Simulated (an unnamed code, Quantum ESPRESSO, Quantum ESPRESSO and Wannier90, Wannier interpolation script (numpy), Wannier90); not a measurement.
## 1T MoF2 monolayer: spin Hall conductivity from Wannier functions

Aim: the intrinsic spin Hall conductivity of 1T MoF2 monolayer and its change with filling.

Method: PBE with U = 2 eV on Mo, plane waves, spinors with spin–orbit coupling; Wannier interpolation, in Quantum ESPRESSO and Wannier90.

Most raw output is cut from this account.

## 1. Starting point

The cell holds 3 atoms: 1 Mo and 2 F. Its edges and angles: a = 2.895 Å, b = 2.895 Å, c = 15.430 Å, α = 90.0°, β = 90.0°, γ = 120.0°. own sheet built from covalent radii, 13 A of vacuum; start for a relaxation. Vacuum lies along c.

 

## 2. Coarse relaxation

The built sheet is only a guess, so atoms and in-plane cell are relaxed first, cheaply: no spin–orbit coupling and a coarse mesh. The height of the cell is held.

File input.yaml:

```yaml
crystal:
  lattice:
    - [2.89492, 0.0, 0.0]
    - [-1.44746, 2.507074, 0.0]
    - [0.0, 0.0, 15.43]
  atoms:
    - { symbol: Mo, position: [0.0, 0.0, 0.5], spin: 2.0 }
    - { symbol: F, position: [0.33333333, 0.66666667, 0.57890393] }
    - { symbol: F, position: [0.66666667, 0.33333333, 0.42109607] }
magnetization:
  spin_polarized: true
kpoints:
  mp_grid: { grid: [7, 7, 1] }
scf:
  occupations: { method: fermi_dirac, width: 0.05 }
  max_iter: 100
hamiltonian:
  xc: pbe
  hubbard: { sites: [{ species: Mo, l: d, u_eff: 2.0 }] }
relax:
  adjacent_minimum: "off"
  f_tol: 0.05
  max_steps: 40
  cell: { fix: [c, alpha, beta] }
```

Command:

```sh
$ dft run input.yaml --threads 4 --pin off --max-ram 10240MiB --backend cpu --events-out ev --progress --plain --runs-dir out
```

Elapsed: 8.9 s, on 4 threads of Arm Neoverse V1, shared host; peak memory 0.4 GiB.

Relaxation path:

```csv
step,energy less that of the first step (eV),largest force component (eV/Å),pressure (GPa),volume (Å³)
1,0.0000,3.8578,7.12,111.99
2,-0.8523,0.7106,0.51,107.88
3,-0.8988,0.1102,0.67,102.85
4,-0.9048,0.0537,0.16,104.82
5,-0.9049,0.0040,0.02,104.85
6*,-0.8987,0.0045,-0.11,104.85
7,-0.8992,0.0003,0.00,104.62
8*,-0.8988,0.0003,0.00,104.62
```

Relaxation steps marked * repeat the geometry before them on a plane-wave basis chosen anew for their cell, so energy and pressure can jump there.

The run keeps the 12 symmetry operations that it works with, so distortions that break them were not tested.

```csv
cell as run,before,after,change
a (Å),2.895,2.798,-3.3 %
b (Å),2.895,2.798,-3.3 %
```

The atoms that moved most (Å, along periodic axes as changes of fractional coordinates times the final cell, across vacuum about the mean position):

```
atom     dx     dy      dz  length
  F3  0.000  0.000  -0.252   0.252
  F2  0.000  0.000   0.252   0.252
```

The relaxed structure:

```cif
data_structure
_symmetry_space_group_name_H-M 'P 1'
_symmetry_Int_Tables_number 1
_cell_length_a 2.7981
_cell_length_b 2.7981
_cell_length_c 15.4300
_cell_angle_alpha 90.000
_cell_angle_beta 90.000
_cell_angle_gamma 120.000
_cell_volume 104.62
loop_
_atom_site_label
_atom_site_type_symbol
_atom_site_fract_x
_atom_site_fract_y
_atom_site_fract_z
_atom_site_occupancy
Mo1 Mo 0.00000 0.00000 0.50000 1
F2 F 0.33333 0.66667 0.59526 1
F3 F 0.66667 0.33333 0.40474 1
```

## 3. Relaxation

A finer mesh and a tighter force limit carry the relaxation on; a new start also renews the basis for the changed cell.

input.yaml, the sections that differ from step 2:

```yaml
crystal:
  lattice:
    - [2.7981081461, 0.0, 0.0]
    - [-1.399054073, 2.423232737, 0.0]
    - [0.0, 0.0, 15.43]
  atoms:
    - { symbol: Mo, position: [0.0, 0.0, 0.5], spin: 2.0 }
    - { symbol: F, position: [0.3333333333, 0.6666666667, 0.5952639598] }
    - { symbol: F, position: [0.6666666667, 0.3333333333, 0.4047360402] }
kpoints:
  mp_grid: { grid: [10, 10, 1] }
relax:
  adjacent_minimum: "off"
  f_tol: 0.01
  max_steps: 60
  cell: { fix: [c, alpha, beta] }
# magnetization, scf, hamiltonian: as in step 2
```

Elapsed: 6.9 s, on 4 threads; peak memory 0.42 GiB.

Step by step:

```csv
step,energy less that of the first step (eV),largest force component (eV/Å),pressure (GPa),volume (Å³)
1,0.0000,0.0400,-0.06,104.62
2,-0.0011,0.0327,0.06,103.97
3,-0.0009,0.0002,0.00,104.27
4*,-0.0003,0.0002,-0.01,104.27
```

Relaxation steps marked * repeat the geometry before them on a plane-wave basis chosen anew for their cell, so energy and pressure can jump there.

The run keeps the 12 symmetry operations that it works with, so distortions that break them were not tested.

```
cell as run  before  after  change
      a (Å)   2.798  2.793  -0.2 %
      b (Å)   2.798  2.793  -0.2 %
```

Final coordinates:

```xyz
3
Lattice="2.7933 0.0000 0.0000 -1.3967 2.4191 0.0000 0.0000 0.0000 15.4300" Properties=species:S:1:pos:R:3
Mo    0.0000    0.0000    7.7150
F     0.0000    1.6127    9.1888
F     1.3967    0.8064    6.2412
```

The net moment goes from 0.20 to 0.00 μB between the two meshes, so the state isn't converged in the mesh.

The relaxations use PAW potentials, the runs below norm-conserving ones.

## 4. SCF on spinors

Without spin–orbit coupling the anomalous Hall conductivity of a collinear magnet vanishes, so the run uses two-component states. It also sets the energy scale for the windows of the Wannier step. With the coupling on, the direction of the moments lowers the symmetry and decides which components may be finite.

Starting order: parallel moments, majority spin along (0.00, 0.00, 1.00).

File scf.in:

```
&control
  calculation = 'scf', prefix = 'w', outdir = './tmp', pseudo_dir = './pseudo'
/
&system
  ibrav = 0, nat = 3, ntyp = 2
  ecutwfc = 71
  occupations = 'smearing', smearing = 'fd', degauss = 0.003675
  nbnd = 39
  noncolin = .true., lspinorb = .true.
  starting_magnetization(1) = 0.214, angle1(1) = 0.0000, angle2(1) = 0.0000
/
&electrons
  conv_thr = 1e-09, mixing_beta = 0.4, mixing_mode = 'plain', electron_maxstep = 100
/
CELL_PARAMETERS angstrom
 2.79334653 -0.00000000 -0.00000000
 -1.39667326 2.41910905 0.00000000
 -0.00000000 0.00000000 15.43000000
ATOMIC_SPECIES
 Mo 1.0 Mo.upf
 F 1.0 F.upf
ATOMIC_POSITIONS crystal
 Mo -0.00000000 -0.00000000 0.50000000
 F 0.33333333 0.66666667 0.59551546
 F 0.66666667 0.33333333 0.40448454
K_POINTS automatic
 9 9 1 0 0 0
HUBBARD ortho-atomic
 U Mo-4d 2.0
```

Command:

```sh
$ OMP_NUM_THREADS=1 mpirun -n 4 pw.x -nk 4 -in scf.in > scf.out
```

Numbers from this step:

```yaml
fermi_energy: 0.8287 eV
magnetization: 0, 0, 0.16 μB
absolute_magnetization: 0.17 μB
```

Spin moment in the sphere by atom:

| atom | x (μB) | y (μB) | z (μB) | size |
| --- | --- | --- | --- | --- |
| Mo1 | 0.000 | 0.000 | 0.104 | 0.104 |
| F2 | 0.000 | 0.000 | 0.004 | 0.004 |
| F3 | 0.000 | 0.000 | 0.004 | 0.004 |

The largest moment falls to 0.10 μB, under the 0.15 μB that was set as the limit, so the next steps treat the state as non-magnetic and average over time reversal.

## 5. States along a path

A path that lies mostly off the mesh serves as the test of the interpolation.

File bands.in:

```
&control
  calculation = 'bands', prefix = 'w', outdir = './tmp', pseudo_dir = './pseudo', verbosity = 'low'
/
&system
  ibrav = 0, nat = 3, ntyp = 2
  ecutwfc = 71
  occupations = 'smearing', smearing = 'fd', degauss = 0.003675
  nbnd = 39
  noncolin = .true., lspinorb = .true.
  starting_magnetization(1) = 0.214, angle1(1) = 0.0000, angle2(1) = 0.0000
/
&electrons
  conv_thr = 1e-09, mixing_beta = 0.4, mixing_mode = 'plain', electron_maxstep = 100, diago_full_acc = .true.
/
CELL_PARAMETERS angstrom
 2.79334653 -0.00000000 -0.00000000
 -1.39667326 2.41910905 0.00000000
 -0.00000000 0.00000000 15.43000000
ATOMIC_SPECIES
 Mo 1.0 Mo.upf
 F 1.0 F.upf
ATOMIC_POSITIONS crystal
 Mo -0.00000000 -0.00000000 0.50000000
 F 0.33333333 0.66666667 0.59551546
 F 0.66666667 0.33333333 0.40448454
K_POINTS crystal_b
4
 0.00000000 0.00000000 0.00000000 10
 0.50000000 0.00000000 -0.00000000 10
 0.33333333 0.33333333 0.00000000 10
 0.00000000 0.00000000 0.00000000 10
HUBBARD ortho-atomic
 U Mo-4d 2.0
```

Command:

```sh
$ OMP_NUM_THREADS=1 mpirun -n 4 pw.x -nk 4 -in bands.in > bands.out
```

## 6. Non-self-consistent run

This interface needs every point of a uniform mesh, without symmetry, and many empty states for the outer window.

File nscf.in:

```
&control
  calculation = 'nscf', prefix = 'w', outdir = './tmp', pseudo_dir = './pseudo', verbosity = 'low'
/
&system
  ibrav = 0, nat = 3, ntyp = 2
  ecutwfc = 71
  occupations = 'smearing', smearing = 'fd', degauss = 0.003675
  nbnd = 102
  noncolin = .true., lspinorb = .true.
  starting_magnetization(1) = 0.214, angle1(1) = 0.0000, angle2(1) = 0.0000
  nosym = .true., noinv = .true.
/
&electrons
  conv_thr = 1e-09, mixing_beta = 0.4, mixing_mode = 'plain', electron_maxstep = 100, diago_full_acc = .true.
/
CELL_PARAMETERS angstrom
 2.79334653 -0.00000000 -0.00000000
 -1.39667326 2.41910905 0.00000000
 -0.00000000 0.00000000 15.43000000
ATOMIC_SPECIES
 Mo 1.0 Mo.upf
 F 1.0 F.upf
ATOMIC_POSITIONS crystal
 Mo -0.00000000 -0.00000000 0.50000000
 F 0.33333333 0.66666667 0.59551546
 F 0.66666667 0.33333333 0.40448454
K_POINTS crystal
36
 0.0000000000 0.0000000000 0.0000000000 0.02777778
 0.0000000000 0.1666666667 0.0000000000 0.02777778
 0.0000000000 0.3333333333 0.0000000000 0.02777778
 ... (the rest of the uniform mesh)
HUBBARD ortho-atomic
 U Mo-4d 2.0
```

Command:

```sh
$ OMP_NUM_THREADS=1 mpirun -n 4 pw.x -nk 4 -in nscf.in > nscf.out
```

## 7. Overlaps, projections and spin matrices

Overlaps between neighbouring points give spreads and the position operator; the spin matrices serve the spin current.

File pw2wan.in:

```
&inputpp
  outdir = './tmp', prefix = 'w', seedname = 'w'
  write_mmn = .true., write_amn = .true., write_spn = .true., spn_formatted = .true.
/
```

Command:

```sh
$ OMP_NUM_THREADS=1 mpirun -n 4 pw2wannier90.x -in pw2wan.in > pw2wannier90.out
```

## 8. Wannier90

The subspace is chosen for smoothness across the zone with the frozen states kept; with no localisation steps the functions are the projections of the trial orbitals on that subspace.

File w.win:

```
num_wann = 28
num_bands = 94
exclude_bands = 1-8
dis_win_max = 28.83
dis_froz_max = 2.86
dis_num_iter = 100
dis_conv_tol = 1e-7
dis_mix_ratio = 0.8
num_iter = 0
conv_tol = 1e-6
conv_window = 4
num_print_cycles = 50
guiding_centres = true
spinors = true
spn_formatted = true
write_u_matrices = true
begin projections
f=-0.000000,-0.000000,0.500000:s;d
f=0.333333,0.666667,0.595515:s;p
f=0.666667,0.333333,0.404485:s;p
end projections
begin unit_cell_cart
ang
 2.79334653 -0.00000000 -0.00000000
 -1.39667326 2.41910905 0.00000000
 -0.00000000 0.00000000 15.43000000
end unit_cell_cart
begin atoms_frac
Mo -0.00000000 -0.00000000 0.50000000
F 0.33333333 0.66666667 0.59551546
F 0.66666667 0.33333333 0.40448454
end atoms_frac
mp_grid = 6 6 1
begin kpoints
 0.0000000000 0.0000000000 0.0000000000
 0.0000000000 0.1666666667 0.0000000000
 0.0000000000 0.3333333333 0.0000000000
 ... (the rest of the uniform mesh)
end kpoints
```

Command:

```sh
$ OMP_NUM_THREADS=1 mpirun -n 4 wannier90.x w > wannier90.out
```

This step gave:

| Quantity | Value |
| --- | --- |
| gauge-invariant spread | 19.64 Å² |
| diagonal spread | 6.83e-4 Å² |
| off-diagonal spread | 3.992 Å² |
| total spread | 23.63 Å² |

## 9. Check of the interpolation

Before any sum the model is held against the path.

File w.win:

```
(the same file with)
geninterp = true
```

Command:

```sh
$ OMP_NUM_THREADS=1 postw90.x w > geninterp.out
```

Wannier model against the run's bands. The electronic bands at the labelled points (eV, zero at the Fermi level; # counts the bands kept):

| point | #5 | #6 | #7 | #8 | #9 | #10 | #11 | #12 |
| --- | --- | --- | --- | --- | --- | --- | --- | --- |
| Γ | -3.28 | -3.00 | -1.53 | -1.39 | -1.35 | -1.21 | 1.86 | 1.91 |
| halfway | -3.25 | -3.04 | -1.43 | -1.20 | 0.03 | 0.17 | 1.51 | 1.58 |
| M | -4.13 | -3.95 | 1.19 | 1.43 | 1.70 | 1.76 | 1.82 | 1.90 |
| halfway | -3.17 | -3.01 | 0.60 | 0.72 | 0.98 | 1.30 | 1.94 | 2.01 |
| K | -1.38 | -1.28 | -1.25 | -1.16 | 0.48 | 0.89 | 2.31 | 2.33 |
| halfway | -2.46 | -2.37 | -2.28 | -2.02 | 0.83 | 1.02 | 1.71 | 1.77 |
| Γ | -3.28 | -3.00 | -1.53 | -1.39 | -1.35 | -1.21 | 1.86 | 1.91 |

The same for DFT:

| point | #5 | #6 | #7 | #8 | #9 | #10 | #11 | #12 |
| --- | --- | --- | --- | --- | --- | --- | --- | --- |
| Γ | -3.28 | -3.00 | -1.53 | -1.39 | -1.35 | -1.21 | 1.86 | 1.91 |
| M | -4.13 | -3.95 | 1.19 | 1.43 | 1.70 | 1.76 | 1.82 | 1.90 |
| K | -1.38 | -1.28 | -1.25 | -1.16 | 0.48 | 0.89 | 2.17 | 2.20 |
| Γ | -3.28 | -3.00 | -1.53 | -1.39 | -1.35 | -1.21 | 1.86 | 1.91 |

Numbers from this step:

```
miss along the path near the Fermi energy, r.m.s.  : 0.0567 eV
miss along the path near the Fermi energy, largest : 0.1948 eV
```

## 10. Berry-phase sums

The spin Berry curvature peaks sharply where spin–orbit coupling splits states near the Fermi energy, so the sum is repeated on finer meshes, and a temperature smooths the occupation step.

A script takes Wannier90's subspace and gauge as they are, with no iterations of its own, and reads the exact spin matrices. Pairs of states closer than 0.02 eV are damped in the spin and orbital sums (the key broadening serves the optics alone). Meshes are rounded to multiples of the Wannier mesh, and the results are averaged over the point group, which imposes its zeros and equalities. The cell holds 15.4 Å along the normal, vacuum included. Logs give S/cm of that cell; tables and results give the sheet's conductance, and components with a current or field along the normal have no meaning. The axis is that of the majority spin, which the programs print as a positive magnetization.

File berry.in:

```
seed = w
model = wannier90
reduce_mesh = true
fermi_energy = 0.82865
temperature = 100
threads = 4
electrons = 20
meshes = 66 66 1  144 144 1  216 216 1
outer_window = -25.24 28.83
frozen_window = -25.24 2.86
broadening = 0.2
```

Command:

```sh
$ python berry.py berry.in
```

Elapsed: 6.9 s, on 4 threads; peak memory 0.25 GiB.

The model misses the run's bands near the Fermi energy by more than 50 meV r.m.s. or 400 meV, so its sums are not taken as properties.

Numbers from this step:

```yaml
least_singular_value_of_the_projections: 0.1848
miss_along_the_path_near_the_fermi_energy_r_m_s: 0.0567 eV
miss_along_the_path_near_the_fermi_energy_largest: 0.1948 eV
```

## 11. Summary of results

```
Hall conductivities : none obtained
```

In words: No Hall value is taken from this chain: the model missed its limits, as told above.

[Logs and program files are shortened in this print: banners, set-up blocks, solver, clock and traceback lines can be left out without a mark of their own.]

[Logs are printed without paths, hosts, clocks, repeated set-up lines and the standing remarks that a program may print on its own settings, such as how far it seeks lower states.]

[Hosts, paths, dates, database ids (printed as entryN), source tags and the programs' standing remarks are cut or masked in the printed files.]

[Where a cell is said to come from a database of computed structures, the database is the Materials Project.]

[Lattice constants of own cells that a recipe calls measured were typed without a cited source.]

[This study's Quantum ESPRESSO runs used version 7.5.]
